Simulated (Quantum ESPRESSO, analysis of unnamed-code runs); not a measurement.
**Vibrations at B_Si in SiC (F-43m) from displaced atoms (Quantum ESPRESSO)**

Aim: the highest vibrational modes at B_Si in SiC (F-43m), charge −1, from forces under small displacements. Model: a cell of 54 host atoms with 1 Si taken out and 1 B put in.

Main program and level: Quantum ESPRESSO 7.5; Quantum ESPRESSO plane-wave DFT, PBE, GBRV 1.5 PBE potentials; relaxation and finite-displacement force constants of a defect supercell.

### Step 1. Starting point

The cell holds 54 atoms: 26 Si, 27 C and 1 B. Its edges and angles: a = 9.288 Å, b = 9.288 Å, c = 9.288 Å, α = 60.0°, β = 60.0°, γ = 60.0°. It derives from SiC. Nearest the centre at fractional (0.333, 0.667, 0.667): B35 at 0.04 Å, C18 at 1.88 Å, C36 at 1.90 Å, C30 at 1.90 Å, C34 at 1.91 Å, Si17 at 3.07 Å, Si25 at 3.08 Å, Si47 at 3.09 Å. The cell carries charge −1.

The host's cell was relaxed beforehand at this level; the supercell's shortest repeat is 9.3 Å, and it is sampled at the zone centre.

### Step 2. Relaxation

Harmonic modes want a structure without forces; the start is slightly displaced and has no symmetry.

File pw.in:

```
&CONTROL
  calculation = 'relax'
  prefix = 'pwscf'
  outdir = './tmp'
  pseudo_dir = './pseudo'
  tprnfor = .true.
  disk_io = 'low'
  nstep = 90
  forc_conv_thr = 0.00047
  etot_conv_thr = 0.0001
/
&SYSTEM
  ibrav = 0
  nat = 54
  ntyp = 3
  ecutwfc = 45
  ecutrho = 360
  nbnd = 116
  occupations = 'smearing'
  smearing = 'fd'
  degauss = 0.00073499
  tot_charge = -1
  nosym = .true.
/
&ELECTRONS
  conv_thr = 5d-08
  electron_maxstep = 100
  mixing_beta = 0.5
/
&IONS
  ion_dynamics = 'bfgs'
/
ATOMIC_SPECIES
Si    28.0850 si_pbe_v1.uspp.F.UPF
C     12.0110 c_pbe_v1.2.uspp.F.UPF
B     10.8100 b_pbe_v1.4.uspp.F.UPF
CELL_PARAMETERS angstrom
   0.0000000000    6.5673021532    6.5673021532
   6.5673021532    0.0000000000    6.5673021532
   6.5673021532    6.5673021532    0.0000000000
ATOMIC_POSITIONS crystal
Si     0.0000266976   -0.0006528403    0.0006556500
C      0.0826986829    0.0817030205    0.0829294962
Si     0.0008997589   -0.0020239797    0.3354946836
C      0.0850089117    0.0824729002    0.4161099085
Si    -0.0012164060    0.0011495936    0.6657578437
C      0.0804815533    0.0851398993    0.7497815363
Si    -0.0014047435    0.3305314750   -0.0015406160
C      0.0824641511    0.4181554284    0.0813076134
Si    -0.0032666859    0.3308516320    0.3361730609
C      0.0840225444    0.4162362582    0.4158666774
Si     0.0000843536    0.3310140002    0.6654911041
C      0.0845463899    0.4136091663    0.7512100814
Si     0.0003806485    0.6649530498    0.0016393359
C      0.0836598919    0.7498191217    0.0832590796
Si     0.0030377993    0.6667324784    0.3304694416
C      0.0862179441    0.7473879990    0.4157449229
Si     0.0038876085    0.6645200920    0.6673480954
C      0.0854466380    0.7492038791    0.7480568936
Si     0.3342528605   -0.0010714556    0.0006402691
C      0.4167758585    0.0816808999    0.0865097888
Si     0.3327175807    0.0009064391    0.3328908715
C      0.4171368334    0.0824150465    0.4148733502
Si     0.3321032967   -0.0017929576    0.6705124396
C      0.4160375567    0.0794116710    0.7521066651
Si     0.3351867176    0.3343510252   -0.0020755918
C      0.4150847463    0.4174067439    0.0841678842
Si     0.3348701515    0.3308188879    0.3352763218
C      0.4172782180    0.4157792704    0.4168604439
Si     0.3322731898    0.3343671613    0.6651822330
C      0.4192508300    0.4155741855    0.7500793226
Si     0.3337360730    0.6654876503    0.0011238713
C      0.4161251845    0.7518739525    0.0838624826
Si     0.3332755118    0.6628685575    0.3341829869
C      0.4176156002    0.7469955932    0.4150222948
B      0.3347596960    0.6633406125    0.6703674244
C      0.4181768311    0.7496158991    0.7489589870
Si     0.6674351771    0.0008359451   -0.0012388641
C      0.7481353476    0.0850171322    0.0828370258
Si     0.6657188661    0.0015412842    0.3318726458
C      0.7523100457    0.0814635276    0.4165768630
Si     0.6657542547    0.0006415020    0.6662291445
C      0.7514037484    0.0827583266    0.7460120684
Si     0.6680703014    0.3279415393    0.0005300555
C      0.7490598372    0.4193860786    0.0823423447
Si     0.6661885738    0.3366645356    0.3303012293
C      0.7479655706    0.4180754595    0.4185507948
Si     0.6669902029    0.3355190164    0.6641158406
C      0.7496555722    0.4151991715    0.7502275067
Si     0.6673580662    0.6688464674   -0.0036097786
C      0.7512942915    0.7487361424    0.0842452483
Si     0.6664468129    0.6656069286    0.3328070239
C      0.7492198307    0.7500951352    0.4165897104
Si     0.6692085624    0.6679027094    0.6622819002
C      0.7499479989    0.7508224689    0.7476444056
K_POINTS gamma
```

Launch:

```
$ OMP_NUM_THREADS=1 mpirun -n 4 pw.x -in pw.in > pw.out
```

Output:

```text
[shortened: banners, details of potentials and solvers, and blank lines are left out]
     gamma-point specific algorithms are used
     bravais-lattice index     =            0
     lattice parameter (alat)  =      17.5510  a.u.
     unit-cell volume          =    3822.8529 (a.u.)^3
     number of atoms/cell      =           54
     number of atomic types    =            3
     number of electrons       =       216.00
     number of Kohn-Sham states=          116
     kinetic-energy cutoff     =      45.0000  Ry
     charge density cutoff     =     360.0000  Ry
     scf convergence threshold =      5.0E-08
     mixing beta               =       0.5000
     number of iterations used =            8  plain     mixing
     energy convergence thresh.=      1.0E-04
     force convergence thresh. =      4.7E-04
     Exchange-correlation=  SLA  PW   PBX  PBC
                           (   1   4   3   4   0   0   0)
     nstep                     =           90
     crystal axes: (cart. coord. in units of alat)
               a(1) = (   0.000000   0.707107   0.707107 )
               a(2) = (   0.707107   0.000000   0.707107 )
               a(3) = (   0.707107   0.707107   0.000000 )
     PseudoPot. # 1 for Si read from file:
     si_pbe_v1.uspp.F.UPF
     Pseudo is Ultrasoft + core correction, Zval =  4.0
[...]
PseudoPot. # 2 for C  read from file:
     c_pbe_v1.2.uspp.F.UPF
     Pseudo is Ultrasoft + core correction, Zval =  4.0
     PseudoPot. # 3 for B  read from file:
     b_pbe_v1.4.uspp.F.UPF
     Pseudo is Ultrasoft + core correction, Zval =  3.0
     atomic species   valence    mass     pseudopotential
     Si                4.00    28.08500     Si( 1.00)
     C                 4.00    12.01100     C ( 1.00)
     B                 3.00    10.81000     B ( 1.00)
     No symmetry found
     site n.     atom                  positions (alat units)
         1        Si     tau(   1) = (   0.0000020   0.0004825  -0.0004427  )
         2        C      tau(   2) = (   0.1164128   0.1171168   0.1162496  )
         3        Si     tau(   3) = (   0.2357994   0.2378668  -0.0007949  )
         4        C      tau(   4) = (   0.3525513   0.3543445   0.1184275  )
[...]
number of k points=     1  Fermi-Dirac smearing, width (Ry)=  0.0007
                       cart. coord. in units 2pi/alat
        k(    1) = (   0.0000000   0.0000000   0.0000000), wk =   2.0000000
     Dense  grid:   220112 G-vectors     FFT dimensions: ( 108, 108, 108)
     Smooth grid:    77959 G-vectors     FFT dimensions: (  75,  75,  75)
     starting charge     214.9812, renormalised to     216.0000
     Self-consistent Calculation
     iteration #  1     ecut=    45.00 Ry     beta= 0.50
     total energy              =    -562.27523724 Ry
     estimated scf accuracy    <      11.96522167 Ry
     iteration #  2     ecut=    45.00 Ry     beta= 0.50
     total energy              =    -565.02939661 Ry
     estimated scf accuracy    <       0.45773773 Ry
     iteration #  3     ecut=    45.00 Ry     beta= 0.50
     total energy              =    -565.03334950 Ry
     estimated scf accuracy    <       0.12644921 Ry
[...]
c_bands:  1 eigenvalues not converged
[...]
c_bands:  2 eigenvalues not converged
[...]
[... 61 further cycles ...]
[...]
estimated scf accuracy    <       0.00000030 Ry
     iteration #  4     ecut=    45.00 Ry     beta= 0.50
     total energy              =    -565.11766946 Ry
     estimated scf accuracy    <       0.00000004 Ry
     iteration #  5     ecut=    45.00 Ry     beta= 0.50
     total energy              =    -565.11766946 Ry
     estimated scf accuracy    <          5.1E-09 Ry
     iteration #  6     ecut=    45.00 Ry     beta= 0.50
     End of self-consistent calculation
          k = 0.0000 0.0000 0.0000 (  9790 PWs)   bands (ev):
    -6.0355  -4.0714  -4.0391  -4.0389  -4.0385  -3.9651  -3.9644  -3.9641
    -3.8359  -3.3019  -3.3015  -3.2643  -3.2640  -3.2636  -3.0857  -1.4969
    -1.4966  -1.4960  -1.4792  -1.4785  -1.4781  -1.4269  -1.4264  -1.3337
    -1.2146  -1.2125  -1.2121   2.1524   2.1531   2.1537   2.1726   2.1738
[...]
the Fermi energy is    10.6434 ev
!    total energy              =    -565.11766946 Ry
     estimated scf accuracy    <          2.7E-10 Ry
     smearing contrib. (-TS)   =       0.00000000 Ry
     internal energy E=F+TS    =    -565.11766946 Ry
     The total energy is F=E-TS. E is the sum of the following terms:
     one-electron contribution =     145.73050711 Ry
     hartree contribution      =      65.12177404 Ry
     xc contribution           =    -218.16590068 Ry
     ewald contribution        =    -557.80404993 Ry
     convergence has been achieved in   6 iterations
     Forces acting on atoms (cartesian axes, Ry/au):
     atom    1 type  1   force =    -0.00017998    0.00021258   -0.00004928
     atom    2 type  2   force =     0.00016753    0.00007670   -0.00002846
     atom    3 type  1   force =     0.00021001    0.00021735    0.00004783
     atom    4 type  2   force =    -0.00001565   -0.00007681    0.00039086
[...]
Total force =     0.002622     Total SCF correction =     0.000028
     Energy error            =      1.9E-05 Ry
     Gradient error          =      7.0E-04 Ry/Bohr
     number of scf cycles    =  10
     number of bfgs steps    =   9
     energy             old  =    -565.1176506441 Ry
     energy             new  =    -565.1176694617 Ry
     CASE: energy            _new < energy            _old
     new trust radius        =       0.0017459645 bohr
     new conv_thr            =       0.0000000005 Ry
ATOMIC_POSITIONS (crystal)
Si               0.0005692452       -0.0009080947       -0.0005934813
C                0.0836184304        0.0827448957        0.0830302983
Si               0.0005906898       -0.0009351453        0.3333254159
C                0.0835295949        0.0827917773        0.4164310873
[...]
Self-consistent Calculation
     iteration #  1     ecut=    45.00 Ry     beta= 0.50
     total energy              =    -565.11767724 Ry
     estimated scf accuracy    <       0.00000645 Ry
     iteration #  2     ecut=    45.00 Ry     beta= 0.50
     total energy              =    -565.11767817 Ry
     estimated scf accuracy    <       0.00000080 Ry
     iteration #  3     ecut=    45.00 Ry     beta= 0.50
     total energy              =    -565.11767834 Ry
     estimated scf accuracy    <       0.00000016 Ry
     iteration #  4     ecut=    45.00 Ry     beta= 0.50
     total energy              =    -565.11767837 Ry
     estimated scf accuracy    <       0.00000002 Ry
     iteration #  5     ecut=    45.00 Ry     beta= 0.50
     total energy              =    -565.11767837 Ry
     estimated scf accuracy    <          2.9E-09 Ry
     iteration #  6     ecut=    45.00 Ry     beta= 0.50
     End of self-consistent calculation
          k = 0.0000 0.0000 0.0000 (  9790 PWs)   bands (ev):
    -6.0355  -4.0722  -4.0388  -4.0388  -4.0386  -3.9649  -3.9645  -3.9643
    -3.8359  -3.3017  -3.3015  -3.2643  -3.2640  -3.2636  -3.0858  -1.4972
    -1.4969  -1.4964  -1.4785  -1.4782  -1.4780  -1.4271  -1.4267  -1.3337
    -1.2141  -1.2126  -1.2122   2.1529   2.1533   2.1536   2.1728   2.1734
[...]
the Fermi energy is    10.6431 ev
!    total energy              =    -565.11767837 Ry
     estimated scf accuracy    <          2.0E-10 Ry
     smearing contrib. (-TS)   =       0.00000000 Ry
     internal energy E=F+TS    =    -565.11767837 Ry
     The total energy is F=E-TS. E is the sum of the following terms:
     one-electron contribution =     145.73120527 Ry
     hartree contribution      =      65.12133325 Ry
     xc contribution           =    -218.16591392 Ry
     ewald contribution        =    -557.80430297 Ry
     convergence has been achieved in   6 iterations
     Forces acting on atoms (cartesian axes, Ry/au):
     atom    1 type  1   force =    -0.00004530    0.00014331    0.00001535
     atom    2 type  2   force =     0.00005086   -0.00002803   -0.00007966
     atom    3 type  1   force =     0.00016204    0.00022812    0.00000791
     atom    4 type  2   force =     0.00000637   -0.00000102    0.00032263
[...]
Total force =     0.001834     Total SCF correction =     0.000024
     Energy error            =      8.9E-06 Ry
     Gradient error          =      3.3E-04 Ry/Bohr
     bfgs converged in  11 scf cycles and  10 bfgs steps
     (criteria: energy <  1.0E-04 Ry, force <  4.7E-04 Ry/Bohr)
     End of BFGS Geometry Optimization
     Final energy             =    -565.1176783722 Ry
Begin final coordinates
ATOMIC_POSITIONS (crystal)
Si               0.0005692452       -0.0009080947       -0.0005934813
C                0.0836184304        0.0827448957        0.0830302983
Si               0.0005906898       -0.0009351453        0.3333254159
C                0.0835295949        0.0827917773        0.4164310873
[...]
End final coordinates
   JOB DONE.
```

Wall time 3.4 min (4 MPI ranks of Arm Neoverse V1, shared host); peak memory 1.3 GiB; 14 min of CPU time.

Relaxation path:

```
step  energy less that of the first step (eV)
   0                                   0.0000
   1                                  -0.5426
   2                                  -0.7468
   3                                  -0.7978
   4                                  -0.8120
   5                                  -0.8145
   6                                  -0.8154
   7                                  -0.8162
   8                                  -0.8167
   9                                  -0.8169
  10                                  -0.8170
```

The atoms that moved most (Å):

```
atom      dx      dy      dz  length
 C34   0.084   0.065  -0.047   0.116
 C30   0.059  -0.076   0.047   0.108
 C36  -0.055  -0.061  -0.068   0.107
 C18  -0.047   0.058   0.048   0.089
Si53   0.022  -0.015  -0.053   0.060
Si33   0.041   0.023   0.031   0.056
 Si5  -0.034   0.041  -0.009   0.054
Si13  -0.032  -0.020   0.034   0.051
```

From the first step to the last the energy fell by 0.817 eV, and the largest move was 0.12 Å (C34).

### Step 3. Displaced atoms

Forces at +u and −u give one row of force constants by a central difference; the threshold is tighter, since small differences of forces are read.

5 atoms, the light atom and those nearest to it (C18, C30, C34, B35 and C36) are moved by ±0.015 Å along x, y and z, one at a time: 30 runs. The first:

File pw.in:

```
&CONTROL
  calculation = 'scf'
  prefix = 'pwscf'
  outdir = './tmp'
  pseudo_dir = './pseudo'
  tprnfor = .true.
  disk_io = 'low'
/
&SYSTEM
  ibrav = 0
  nat = 54
  ntyp = 3
  ecutwfc = 45
  ecutrho = 360
  nbnd = 116
  occupations = 'smearing'
  smearing = 'fd'
  degauss = 0.00073499
  tot_charge = -1
  nosym = .true.
/
&ELECTRONS
  conv_thr = 1d-09
  electron_maxstep = 100
  mixing_beta = 0.5
  startingpot = 'file'
  startingwfc = 'file'
/
ATOMIC_SPECIES
Si    28.0850 si_pbe_v1.uspp.F.UPF
C     12.0110 c_pbe_v1.2.uspp.F.UPF
B     10.8100 b_pbe_v1.4.uspp.F.UPF
CELL_PARAMETERS angstrom
   0.0000000000    6.5673021532    6.5673021532
   6.5673021532    0.0000000000    6.5673021532
   6.5673021532    6.5673021532    0.0000000000
ATOMIC_POSITIONS crystal
Si     0.0005692452   -0.0009080947   -0.0005934813
C      0.0836184304    0.0827448957    0.0830302983
[... 15 atom lines left out ...]
C      0.0959450178    0.7460427098    0.7463161789
[... 4 atom lines left out ...]
Si     0.3342115602   -0.0052611618    0.6669411377
[... 6 atom lines left out ...]
C      0.4124685519    0.4294880750    0.7452177459
[... 3 atom lines left out ...]
C      0.4125901431    0.7448837824    0.4298820610
B      0.3336919399    0.6660778035    0.6662813701
C      0.4125066558    0.7449050296    0.7452867771
[... 17 atom lines left out ...]
C      0.7503752613    0.7493970876    0.7496257923
K_POINTS gamma
```

Output:

```text
[shortened: banners, details of potentials and solvers, and blank lines are left out]
[banner, memory and clock lines left out]
     gamma-point specific algorithms are used
     bravais-lattice index     =            0
     lattice parameter (alat)  =      17.5510  a.u.
     unit-cell volume          =    3822.8529 (a.u.)^3
     number of atoms/cell      =           54
     number of atomic types    =            3
     number of electrons       =       216.00
     number of Kohn-Sham states=          116
     kinetic-energy cutoff     =      45.0000  Ry
     charge density cutoff     =     360.0000  Ry
     scf convergence threshold =      1.0E-09
     mixing beta               =       0.5000
     number of iterations used =            8  plain     mixing
     Exchange-correlation=  SLA  PW   PBX  PBC
                           (   1   4   3   4   0   0   0)
     crystal axes: (cart. coord. in units of alat)
               a(1) = (   0.000000   0.707107   0.707107 )
[...]
The initial density is read from file :
     ./tmp/pwscf.save/charge-density
     Self-consistent Calculation
     iteration #  1     ecut=    45.00 Ry     beta= 0.50
     total energy              =    -565.11507174 Ry
     estimated scf accuracy    <       0.00871983 Ry
     iteration #  2     ecut=    45.00 Ry     beta= 0.50
[...]
total energy              =    -565.11750730 Ry
     estimated scf accuracy    <          1.5E-09 Ry
     iteration # 10     ecut=    45.00 Ry     beta= 0.50
[...]
k = 0.0000 0.0000 0.0000 (  9790 PWs)   bands (ev):
    -6.0357  -4.0718  -4.0394  -4.0391  -4.0385  -3.9658  -3.9647  -3.9644
[...]
the Fermi energy is    10.6425 ev
!    total energy              =    -565.11750730 Ry
     estimated scf accuracy    <          1.4E-10 Ry
[...]
convergence has been achieved in  10 iterations
     Forces acting on atoms (cartesian axes, Ry/au):
     atom    1 type  1   force =    -0.00029998    0.00006728   -0.00006045
[...]
Total force =     0.014286     Total SCF correction =     0.000022
```

Wall time 24 s (4 MPI ranks); peak memory 0.62 GiB.

Force on B35 when it is itself moved (eV/Å):

```
move       Fx       Fy       Fz
  −x   0.2271   0.0074  -0.0066
  +x  -0.2142   0.0069  -0.0059
  −y   0.0067   0.2278  -0.0066
  +y   0.0062  -0.2135  -0.0059
  −z   0.0061   0.0068   0.2143
  +z   0.0068   0.0075  -0.2268
```

The 30 runs took 12 min together.

### Step 4. The modes

The force constants among the moved atoms are symmetrised, corrected on the diagonal by the sum over all atoms, weighted by the masses and diagonalised.

Frequencies (cm⁻¹): 499, 499, 499, 590, 590, 592, 685, 685, 685, 686, 744, 744, 805, 805, 805.

The highest, neighbours within 1.3 cm⁻¹ together:

```
mode (cm⁻¹)  modes  mostly on  share
        805      3  4 C atoms   0.76
        744      2  4 C atoms   1.00
        685      4  4 C atoms   1.00
        592      1  4 C atoms   0.76
        590      2  3 C atoms   0.74
```

With one mass changed (modes that lie mostly on that atom and can be followed):

```
atom  new mass (u)  mode (cm⁻¹)  with the new mass (cm⁻¹)  old over new
 B35        10.013          499                       508         0.982
```

### Step 5. Outcome

```
atoms displaced      : 5
highest modes        : 805 (3 modes), 744 (2 modes), 685 (4 modes), 592 cm⁻¹
highest mode lies on : 4 C atoms, share 0.76
```

In words: The highest mode lies at 805 cm⁻¹, with a share of 0.76 on 4 C atoms. In the relaxed cell the nearest neighbours of B35 are C34 at 1.79 Å, C30 at 1.79 Å and C18 at 1.79 Å. A mass of 10.01 u on B35 moves the 499 cm⁻¹ mode to 508 cm⁻¹, a ratio of 0.982 against 0.962 for the atom alone on a fixed wall. The host's spectrum isn't part of this session; modes inside it are discrete here only because the other atoms are held. The runs told in this session's steps took 15 min of wall time together, on 4 MPI ranks. Limits: harmonic modes at zero temperature, one cell at the zone centre, and PBE's own bond lengths, which move frequencies by a few per cent; hydrogen in a bridge or a short hydrogen bond is strongly anharmonic, and modes on the outer displaced atoms depend on the cut.

[Logs are printed without paths, hosts, clocks, repeated set-up lines and the standing remarks that a program may print on its own settings, such as how far it seeks lower states.]

[Hosts, paths, dates, database ids (printed as entryN), source tags and the programs' standing remarks are cut or masked in the printed files.]
